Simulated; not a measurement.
## Simulated STM of Rh(100)-(2x1)-Ag surface alloy

What would an STM show on Rh(100)-(2x1)-Ag surface alloy at several biases?

Program: an electronic-structure code. Level of theory: plane-wave DFT, PBE-D3(BJ), built-in PAW, in the first sound run; inputs show where later runs differ. Results are calculated unless marked as measured.

## 1. Set-up

The cell holds 8 atoms: 7 Rh and 1 Ag. Its edges and angles: a = 5.374 Å, b = 2.687 Å, c = 23.048 Å, α = 90.0°, β = 90.0°, γ = 90.0°. Vacuum lies along c.

Coordinates:

```cif
data_structure
_symmetry_space_group_name_H-M 'P 1'
_symmetry_Int_Tables_number 1
_cell_length_a 5.3740
_cell_length_b 2.6870
_cell_length_c 23.0480
_cell_angle_alpha 90.000
_cell_angle_beta 90.000
_cell_angle_gamma 90.000
_cell_volume 332.81
loop_
_atom_site_label
_atom_site_type_symbol
_atom_site_fract_x
_atom_site_fract_y
_atom_site_fract_z
_atom_site_occupancy
Rh1 Rh 0.25000 0.50000 0.36880 1
Rh2 Rh 0.75000 0.50000 0.36880 1
Rh3 Rh 0.00000 0.00000 0.45123 1
Rh4 Rh 0.50000 0.00000 0.45123 1
Rh5 Rh 0.25000 0.50000 0.53367 1
Rh6 Rh 0.75000 0.50000 0.53367 1
Rh7 Rh 0.00000 0.00000 0.61611 1
Ag8 Ag 0.50000 0.00000 0.63120 1
```

## 2. Relaxing the slab

The structure is relaxed first, because levels and dipoles at a surface follow the positions of the outer atoms.

Input file input.yaml:

```yaml
crystal:
  lattice:
    - [5.374011537, 0.0, 0.0]
    - [0.0, 2.6870057685, 0.0]
    - [0.0, 0.0, 23.048]
  atoms:
    - { symbol: Rh, position: [0.25, 0.5, 0.3687955571] }
    - { symbol: Rh, position: [0.75, 0.5, 0.3687955571] }
    - { symbol: Rh, position: [0.0, 0.0, 0.451232211] }
    - { symbol: Rh, position: [0.5, 0.0, 0.451232211] }
    - { symbol: Rh, position: [0.25, 0.5, 0.533668865] }
    - { symbol: Rh, position: [0.75, 0.5, 0.533668865] }
    - { symbol: Rh, position: [0.0, 0.0, 0.6161055189] }
    - { symbol: Ag, position: [0.5, 0.0, 0.6312044429] }
kpoints:
  mp_grid: { grid: [5, 10, 1] }
hamiltonian:
  xc: pbe
  dispersion: d3bj
scf:
  occupations: { method: fermi_dirac, width: 0.1 }
  convergence: { dr2_threshold: 1.0e-08 }
efield:
  axis: 3
  dipole_correction: true
  ramp_position: 0.97
  ramp_width: 0.06
relax:
  f_tol: 0.015
  max_steps: 90
  constraints: [{ sites: [0, 1, 2, 3] }]
output:
  write_potential: true
  write_density: true
  volumetric_format: npy
```

Started as:

```
$ dft run input.yaml --threads 4 --pin off --max-ram 6144MiB --backend cpu --events-out ev --progress --plain --runs-dir out
```

Numbers of over 12 decimals in the logs are rounded to 6 here.

Log:

```text
Engine: dft, aarch64-unknown-linux-gnu
Pseudopotentials: kind: paw
Pseudopotential: Rh, paw, valence charge 17, recommended cutoff 420 eV (normal), Rh.paw
Pseudopotential: Ag, paw, valence charge 19, recommended cutoff 420 eV (normal), Ag.paw
Functional definition: PBE
  parameter kappa = 0.804
  parameter beta = 0.066725
  exchange = pbe_x(kappa = kappa, mu = beta*pi^2/3)
  correlation = pbe_c(beta = beta)
Crystal: 8 atoms, lattice volume = 332.813 Å³
Basis set: ecut = 420 eV, 6513 PW (Γ), exchange–correlation on 72×36×320 points (8 copies of the dense FFT grid, shifted against one another)
Bands: 83, of which v1, the nominal top of the filled ones, is band 69 counted from 1 (68 counted from 0)
Symmetry: 4 space group operations
Space group: Pmm2 (ITA 25), of the structure as read, at distance tolerance 6.9e-5 Å
k-points: 18 of 50
Non-local potential: Rh, projectors of the file, l = 0: 3, l = 1: 2, l = 2: 2, l = 3: 1
Non-local potential: Ag, projectors of the file, l = 0: 3, l = 1: 2, l = 2: 2, l = 3: 1
PAW form: soft (Blöchl's): semilocal exchange-correlation on the pseudo side does not see the compensation charge
PAW one-centre angular grid: Rh, 590 points (default); XC on 64 Gauss nodes
PAW one-centre angular grid: Ag, 590 points (default); XC on 64 Gauss nodes
Initial density: superposition of atomic densities (neutral atoms: chi_scale 0, normalization atom), corrected by the library's trained network
Initial wavefunctions: pseudopotential atomic-orbital guess
Functional: x = pbe(κ = 0.804, μ = 0.219515), c = pbe(β = 0.066725)
SCF iter   1: F=—  HF=-52410.479935 eV  |F-HF|=—  |Δ(HF+E_count)|=         —  Δρ=9.81e-3  dr2=2.61e0  ethr=1.77e-3  p=0.029 e·Å  D=1.57e-2 V/Å  ΔV_dip=-0.36 eV  dr2_dipole=7.97e-1  V_vac-E_F(+/−)=4.45/4.81 eV  ⟨swp⟩=8.3  Hψ=6617  notcnv=0  defer=22
efield: sawtooth ramp at fractional position 0.9700 (set: `efield.ramp_position`, or a place that a band, a saddle search or an elastic batch's reference lends), width 0.0600; the density the first Hamiltonian is built on has a dipole p = 0.029 e·Å; the dipole correction subtracts the counter field D = 1.57e-2 V/Å, which shifts the + side's vacuum level by -0.36 eV against the − side's; the planar-averaged density in the ramp window peaks in size at 6.7e-6 e/Å³
preconditioner: auto → LDOS  [metal: Δε(μ)=0.021 eV  Ē_g=5.658 eV  σ=0.100 eV  W_gap=0.05  n_scr=58 (ndim 8)  ℏωp=17.5 eV  f_vac=0.596  D(μ)=12.82/eV (n_scr^D=100)  β→1.0]
SCF iter   2: F=—  HF=-52410.441831 eV  |F-HF|=—  |Δ(HF+E_count)|=   3.81e-2  Δρ=3.68e-3  dr2=4.40e-2  ethr=1.77e-3  p=0.017 e·Å  D=8.98e-3 V/Å  ΔV_dip=-0.21 eV  dr2_dipole=9.58e-4  V_vac-E_F(+/−)=4.79/5.00 eV  ⟨swp⟩=2.2  Hψ=1806  notcnv=0  defer=26
SCF iter   3: F=—  HF=-52410.446691 eV  |F-HF|=—  |Δ(HF+E_count)|=   4.86e-3  Δρ=2.35e-3  dr2=3.96e-2  ethr=3.19e-5  p=0.017 e·Å  D=9.24e-3 V/Å  ΔV_dip=-0.21 eV  dr2_dipole=2.49e-3  V_vac-E_F(+/−)=4.76/4.97 eV  ⟨swp⟩=3.5  Hψ=3546  notcnv=0  defer=27
SCF iter   4: F=—  HF=-52410.441086 eV  |F-HF|=—  |Δ(HF+E_count)|=   5.61e-3  Δρ=5.58e-4  dr2=1.44e-3  ethr=2.87e-5  p=0.016 e·Å  D=8.93e-3 V/Å  ΔV_dip=-0.21 eV  dr2_dipole=1.83e-7  V_vac-E_F(+/−)=4.80/5.00 eV  ⟨swp⟩=2.0  Hψ=2244  notcnv=0  defer=28
SCF iter   5: F=—  HF=-52410.441285 eV  |F-HF|=—  |Δ(HF+E_count)|=   1.99e-4  Δρ=1.91e-4  dr2=3.31e-4  ethr=1.04e-6  p=0.017 e·Å  D=9.11e-3 V/Å  ΔV_dip=-0.21 eV  dr2_dipole=1.38e-5  V_vac-E_F(+/−)=4.80/5.01 eV  ⟨swp⟩=2.4  Hψ=2459  notcnv=0  defer=28
SCF iter   6: F=—  HF=-52410.441398 eV  |F-HF|=—  |Δ(HF+E_count)|=   1.13e-4  Δρ=7.00e-5  dr2=4.48e-5  ethr=2.40e-7  p=0.017 e·Å  D=9.28e-3 V/Å  ΔV_dip=-0.21 eV  dr2_dipole=1.32e-7  V_vac-E_F(+/−)=4.80/5.01 eV  ⟨swp⟩=1.9  Hψ=1957  notcnv=0  defer=28
SCF iter   7: F=—  HF=-52410.440998 eV  |F-HF|=—  |Δ(HF+E_count)|=   4.00e-4  Δρ=2.79e-5  dr2=4.12e-6  ethr=3.24e-8  p=0.017 e·Å  D=9.37e-3 V/Å  ΔV_dip=-0.22 eV  dr2_dipole=8.60e-8  V_vac-E_F(+/−)=4.80/5.01 eV  ⟨swp⟩=2.0  Hψ=1754  notcnv=0  defer=28
SCF iter   8: F=—  HF=-52410.441265 eV  |F-HF|=—  |Δ(HF+E_count)|=   2.67e-4  Δρ=1.01e-5  dr2=6.96e-7  ethr=2.99e-9  p=0.017 e·Å  D=9.44e-3 V/Å  ΔV_dip=-0.22 eV  dr2_dipole=2.72e-8  V_vac-E_F(+/−)=4.80/5.02 eV  ⟨swp⟩=2.1  Hψ=2134  notcnv=0  defer=27
SCF iter   9: F=—  HF=-52410.441266 eV  |F-HF|=—  |Δ(HF+E_count)|=   6.81e-7  Δρ=3.04e-6  dr2=4.18e-8  ethr=5.04e-10  p=0.017 e·Å  D=9.46e-3 V/Å  ΔV_dip=-0.22 eV  dr2_dipole=1.69e-9  V_vac-E_F(+/−)=4.80/5.02 eV  ⟨swp⟩=2.1  Hψ=2200  notcnv=0  defer=27
SCF iter  10: F=-52410.441266 eV  HF=-52410.441266 eV  |F-HF|=7.49e-8  |Δ(HF+E_count)|=   3.60e-8  Δρ=1.15e-6  dr2=5.80e-9  ethr=7.25e-12  p=0.017 e·Å  D=9.47e-3 V/Å  ΔV_dip=-0.22 eV  dr2_dipole=3.46e-11  V_vac-E_F(+/−)=4.80/5.02 eV  ⟨swp⟩=10.2  Hψ=10884  notcnv=0
SCF 1 converged in 10 iterations: F = -52410.441266 eV  dr2 = 5.80e-9
  greatest PAW one-centre occupation: 1.000 electrons in one spin orbital (limit 2), on the Ag atom at site 7 (counted from 0), in its partial waves of l = 0
relax step   1: F+E_penalty+E_count = -52410.44126579 eV  Δ(F+E_penalty+E_count) = +0.000e0 eV  max|allowed force component| = 6.448e-1 eV/Å  Δτ_max = 0.0000 Å  (10 SCF iters, accepted)
Initial density: handed on by an earlier stage of this run
Initial wavefunctions: those handed on with the density
iter 1 solved again at ethr=1.58e-3 eV; its pass at ethr=3.10e-3 eV (dr2=2.18e0 eV) is discarded
SCF iter   1: F=—  HF=-52410.526960 eV  |F-HF|=—  |Δ(HF+E_count)|=         —  Δρ=1.18e-2  dr2=1.90e0  ethr=1.58e-3  p=0.017 e·Å  D=9.47e-3 V/Å  ΔV_dip=-0.22 eV  dr2_dipole=4.98e-1  V_vac-E_F(+/−)=4.77/4.99 eV  ⟨swp⟩=1.0  Hψ=5292  notcnv=0  defer=27
efield: sawtooth ramp at fractional position 0.9700 (set: `efield.ramp_position`, or a place that a band, a saddle search or an elastic batch's reference lends), width 0.0600; the density the first Hamiltonian is built on has a dipole p = 0.017 e·Å; the dipole correction subtracts the counter field D = 9.47e-3 V/Å, which shifts the + side's vacuum level by -0.22 eV against the − side's; the planar-averaged density in the ramp window peaks in size at 1.6e-6 e/Å³
preconditioner: auto → LDOS  [metal: Δε(μ)=0.010 eV  Ē_g=5.796 eV  σ=0.100 eV  W_gap=0.03  n_scr=58 (ndim 8)  ℏωp=17.5 eV  f_vac=0.604  D(μ)=12.31/eV (n_scr^D=88)  β→1.0]
SCF iter   2: F=—  HF=-52410.489382 eV  |F-HF|=—  |Δ(HF+E_count)|=   3.76e-2  Δρ=6.08e-3  dr2=1.54e-1  ethr=1.38e-3  p=0.011 e·Å  D=5.76e-3 V/Å  ΔV_dip=-0.13 eV  dr2_dipole=2.43e-2  V_vac-E_F(+/−)=4.90/5.03 eV  ⟨swp⟩=2.3  Hψ=1916  notcnv=0  defer=27
[...]
SCF iter   6: F=—  HF=-52410.487657 eV  |F-HF|=—  |Δ(HF+E_count)|=   3.82e-4  Δρ=2.68e-5  dr2=4.84e-6  ethr=1.80e-8  p=0.018 e·Å  D=9.90e-3 V/Å  ΔV_dip=-0.23 eV  dr2_dipole=3.95e-8  V_vac-E_F(+/−)=4.79/5.02 eV  ⟨swp⟩=2.2  Hψ=2214  notcnv=0  defer=28
SCF iter   7: F=—  HF=-52410.487929 eV  |F-HF|=—  |Δ(HF+E_count)|=   2.72e-4  Δρ=7.49e-6  dr2=3.98e-7  ethr=3.51e-9  p=0.018 e·Å  D=9.91e-3 V/Å  ΔV_dip=-0.23 eV  dr2_dipole=4.32e-10  V_vac-E_F(+/−)=4.79/5.02 eV  ⟨swp⟩=2.0  Hψ=2104  notcnv=0  defer=28
SCF iter   8: F=—  HF=-52410.487929 eV  |F-HF|=—  |Δ(HF+E_count)|=   5.05e-7  Δρ=3.41e-6  dr2=5.68e-8  ethr=2.89e-10  p=0.018 e·Å  D=9.90e-3 V/Å  ΔV_dip=-0.23 eV  dr2_dipole=2.99e-9  V_vac-E_F(+/−)=4.79/5.02 eV  ⟨swp⟩=2.1  Hψ=2178  notcnv=0  defer=28
SCF iter   9: F=—  HF=-52410.487929 eV  |F-HF|=—  |Δ(HF+E_count)|=   3.01e-7  Δρ=1.42e-6  dr2=1.07e-8  ethr=7.25e-12  p=0.018 e·Å  D=9.91e-3 V/Å  ΔV_dip=-0.23 eV  dr2_dipole=3.92e-12  V_vac-E_F(+/−)=4.79/5.02 eV  ⟨swp⟩=10.0  Hψ=10805  notcnv=0
SCF iter  10: F=-52410.487930 eV  HF=-52410.487929 eV  |F-HF|=1.14e-8  |Δ(HF+E_count)|=   1.03e-7  Δρ=4.28e-7  dr2=1.88e-9  ethr=7.25e-12  p=0.018 e·Å  D=9.91e-3 V/Å  ΔV_dip=-0.23 eV  dr2_dipole=7.39e-14  V_vac-E_F(+/−)=4.79/5.02 eV  ⟨swp⟩=8.9  Hψ=9415  notcnv=0
SCF 3 converged in 10 iterations: F = -52410.487930 eV  dr2 = 1.88e-9
relax step   3: F+E_penalty+E_count = -52410.48792950 eV  Δ(F+E_penalty+E_count) = -2.151e-2 eV  max|allowed force component| = 4.459e-2 eV/Å  Δτ_max = 0.0825 Å  (10 SCF iters, accepted)
SCF iter   1: F=—  HF=-52410.488474 eV  |F-HF|=—  |Δ(HF+E_count)|=         —  Δρ=4.48e-4  dr2=6.71e-4  ethr=3.02e-5  p=0.018 e·Å  D=9.91e-3 V/Å  ΔV_dip=-0.23 eV  dr2_dipole=3.87e-5  V_vac-E_F(+/−)=4.79/5.02 eV  ⟨swp⟩=2.0  Hψ=2719  notcnv=0  defer=29
efield: sawtooth ramp at fractional position 0.9700 (set: `efield.ramp_position`, or a place that a band, a saddle search or an elastic batch's reference lends), width 0.0600; the density the first Hamiltonian is built on has a dipole p = 0.018 e·Å; the dipole correction subtracts the counter field D = 9.91e-3 V/Å, which shifts the + side's vacuum level by -0.23 eV against the − side's; the planar-averaged density in the ramp window peaks in size at 2.6e-6 e/Å³
preconditioner: auto → LDOS  [metal: Δε(μ)=0.001 eV  Ē_g=5.762 eV  σ=0.100 eV  W_gap=0.00  n_scr=58 (ndim 8)  ℏωp=17.5 eV  f_vac=0.601  D(μ)=12.47/eV (n_scr^D=88)  β→1.0]
SCF iter   2: F=—  HF=-52410.488400 eV  |F-HF|=—  |Δ(HF+E_count)|=   7.39e-5  Δρ=3.27e-4  dr2=4.49e-4  ethr=4.87e-7  p=0.019 e·Å  D=1.03e-2 V/Å  ΔV_dip=-0.24 eV  dr2_dipole=5.40e-5  V_vac-E_F(+/−)=4.78/5.02 eV  ⟨swp⟩=3.0  Hψ=3352  notcnv=0  defer=29
SCF iter   3: F=—  HF=-52410.488319 eV  |F-HF|=—  |Δ(HF+E_count)|=   8.09e-5  Δρ=6.23e-5  dr2=1.77e-5  ethr=3.26e-7  p=0.018 e·Å  D=9.95e-3 V/Å  ΔV_dip=-0.23 eV  dr2_dipole=1.79e-7  V_vac-E_F(+/−)=4.79/5.02 eV  ⟨swp⟩=2.0  Hψ=2496  notcnv=0  defer=29
SCF iter   4: F=—  HF=-52410.487907 eV  |F-HF|=—  |Δ(HF+E_count)|=   4.12e-4  Δρ=2.49e-5  dr2=3.76e-6  ethr=1.28e-8  p=0.018 e·Å  D=9.97e-3 V/Å  ΔV_dip=-0.23 eV  dr2_dipole=3.45e-8  V_vac-E_F(+/−)=4.79/5.02 eV  ⟨swp⟩=3.0  Hψ=2981  notcnv=0  defer=29
SCF iter   5: F=—  HF=-52410.488165 eV  |F-HF|=—  |Δ(HF+E_count)|=   2.58e-4  Δρ=6.72e-6  dr2=1.18e-7  ethr=2.73e-9  p=0.018 e·Å  D=9.94e-3 V/Å  ΔV_dip=-0.23 eV  dr2_dipole=4.29e-9  V_vac-E_F(+/−)=4.79/5.02 eV  ⟨swp⟩=2.0  Hψ=2118  notcnv=0  defer=29
SCF iter   6: F=—  HF=-52410.488165 eV  |F-HF|=—  |Δ(HF+E_count)|=   4.82e-7  Δρ=2.60e-6  dr2=5.99e-8  ethr=8.53e-11  p=0.018 e·Å  D=9.94e-3 V/Å  ΔV_dip=-0.23 eV  dr2_dipole=6.56e-9  V_vac-E_F(+/−)=4.79/5.02 eV  ⟨swp⟩=2.9  Hψ=2749  notcnv=0  defer=29
SCF iter   7: F=-52410.488165 eV  HF=-52410.488165 eV  |F-HF|=6.60e-9  |Δ(HF+E_count)|=   5.17e-8  Δρ=1.02e-6  dr2=6.82e-9  ethr=7.25e-12  p=0.018 e·Å  D=9.94e-3 V/Å  ΔV_dip=-0.23 eV  dr2_dipole=7.56e-10  V_vac-E_F(+/−)=4.79/5.02 eV  ⟨swp⟩=8.3  Hψ=10864  notcnv=0
SCF 4 converged in 7 iterations: F = -52410.488165 eV  dr2 = 6.82e-9
relax step   4: F+E_penalty+E_count = -52410.48816518 eV  Δ(F+E_penalty+E_count) = -2.357e-4 eV  max|allowed force component| = 1.464e-2 eV/Å  Δτ_max = 0.0163 Å  (7 SCF iters, accepted)
NSCF: frozen V_eff on 18 k-points
the band table was solved once a step of the walk had ended and its energy, with any forces and stress, was formed, with the checks that follow a solve (7934 applications of the Hamiltonian). They found nothing against the state; the energy, forces and stress were not computed again (output.eigenvalues in the input reference)
WARN: The output density's exchange-correlation potential varies sharply where the density is thin. Do not read a vacuum level from v_tot or v_xc, or from such a field of the output density. On a cell that repeats whose density bears no net charge and no dipole along the vacuum's axis use v_es (v_loc + v_h of the components); under efield.dipole_correction with no amplitude use v_es + v_field, which holds any externa [...]
SCF converged after 7 iterations
Free energy (F): -52410.488165 eV
Harris-Foulkes:  -52410.488165 eV  (|F-HF|=6.60e-9)
Internal energy: -52410.074416 eV  (E = F + TS)
E sigma→0 (E₀):  -52410.281290 eV
Entropy (-TS):   -0.413749 eV (-51.719 meV/atom)
Fermi energy:    4.103427 eV
Dipole field:    D = 0.009966 V/Å  (p = 0.018330 e·Å, saw-weighted, corrected)
Work function:   Φ+ = 4.7913 eV   Φ− = 5.0210 eV
Levels:          The Fermi level and band energies are counted from a zero that moves with the ramp; work functions are not
--- Per-component energies (eV) ---
  E_band       = -3204.077326
  E_kinetic    = 4537.163945
  E_local      = -219345.187127  (includes V_loc(G=0)·N_el)
  E_nonlocal   = 2570.608831
  E_hartree    = 106762.317176
  E_xc         = -1732.541791
  E_vxc        = -2176.972424  (∫ρ·V_xc dr)
  E_paw        = -29013.742383  (= ΣΔE_a)
  E_vpaw       = -2314.484665  (= ΣTr[D̂ρ^β])
  E_aug_tail   = 0.006281  (compensation charges beyond the density's cutoff)
  E_efield     = 0.000091  (sawtooth field / dipole correction)
  E_vefield    = 0.157961  (∫n·V_field dr)
  E_ewald      = 83814.950523
  E_disp       = -3.649963  (pairwise vdW)
  E_smearing   = -0.413749  (= −TS)
  E_closure    = -0.000000  (closes the sum)
  Σ components = -52410.488165   (vs F -52410.488165, Δ=0.00e0)
--- Forces (eV/Å), atoms counted from 1 ---
  atom   1  Rh    -0.02598786     0.00000000     0.42586928
  atom   2  Rh     0.02598786     0.00000000     0.42586928
  atom   3  Rh     0.00000000     0.00000000    -0.55750980
  atom   4  Rh     0.00000000     0.00000000    -0.30016701
  atom   5  Rh     0.00405855     0.00000000     0.00433661
  atom   6  Rh    -0.00405855     0.00000000     0.00433661
  atom   7  Rh     0.00000000     0.00000000     0.01188772
  atom   8  Ag     0.00000000     0.00000000    -0.01464362
  max |Σ_I F_I| component: 2.09e-5 eV/Å
--- Band table (eV; the first three rows and the last of 18) ---
  k-point 0: bands = [... 65 lower, 3.6262, 3.7947, 3.9377, 4.0079, 4.3242, 4.4275, 4.6745, 4.7571, ... 10 higher]
  k-point 1: bands = [... 65 lower, 3.3805, 3.7730, 3.8752, 4.0452, 4.1024, 4.1400, 4.3062, 4.5344, ... 10 higher]
  k-point 2: bands = [... 65 lower, 3.2826, 3.6566, 3.8517, 3.8621, 4.0978, 4.3745, 4.4866, 4.5041, ... 10 higher]
  k-point 17: bands = [... 65 lower, 4.0495, 4.2347, 4.3112, 4.6034, 4.6545, 4.7413, 4.9130, 7.3920, ... 10 higher]
--- Relaxed structure (4 steps of the walk, 4 accepted, 0 SCFs on fresh bases) ---
  F+E_penalty+E_count = -52410.48816518 eV   max|allowed force component| = 1.464e-2 eV/Å
  atoms:
    - { symbol: Rh, position: [0.25, 0.5, 0.3687955571] }
    - { symbol: Rh, position: [0.75, 0.5, 0.3687955571] }
    - { symbol: Rh, position: [0.0, 0.0, 0.451232] }
    - { symbol: Rh, position: [0.5, 0.0, 0.451232] }
    - { symbol: Rh, position: [0.250526, 0.5, 0.533035] }
    - { symbol: Rh, position: [0.749474, 0.5, 0.533035] }
    - { symbol: Rh, position: [0.0, 0.0, 0.611499] }
    - { symbol: Ag, position: [0.5, 0.0, 0.627025] }
```

Wall time 53 s (4 threads of Arm Neoverse V2, shared host); peak memory 1 GiB.

Relaxation path:

| step | energy less that of the first step (eV) | largest force component (eV/Å) |
| --- | --- | --- |
| 1 | 0.0000 | 0.6448 |
| 2 | -0.0251 | 0.3735 |
| 3 | -0.0467 | 0.0446 |
| 4 | -0.0469 | 0.0146 |

Forces are held to the 4 operations that the run works with; a distortion that breaks them can't arise in this run.

The atoms that moved most (Å):

| atom | dx | dy | dz | length |
| --- | --- | --- | --- | --- |
| Rh7 | 0.000 | 0.000 | -0.106 | 0.106 |
| Ag8 | 0.000 | 0.000 | -0.096 | 0.096 |
| Rh5 | 0.003 | 0.000 | -0.015 | 0.015 |
| Rh6 | -0.003 | 0.000 | -0.015 | 0.015 |

Numbers from this step:

* energy at zero smearing: -52410.2813 eV
* work function, upper face: 4.791 eV
* work function, lower face: 5.021 eV
* dipole along the normal: 0.01833 e·Å
* step between the vacuum levels: -0.2297 eV

The relaxation took 4 steps and lowered the energy by 0.047 eV; the largest force on the free atoms ends at 0.015 eV/Å.

The work function of the upper face is 4.79 eV.

(Part 1 of 3 ends here.)

[Logs are printed without paths, hosts, clocks, repeated set-up lines and the standing remarks that a program may print on its own settings, such as how far it seeks lower states.]

[Hosts, paths, dates, database ids (printed as entryN), source tags and the programs' standing remarks are cut or masked in the printed files.]
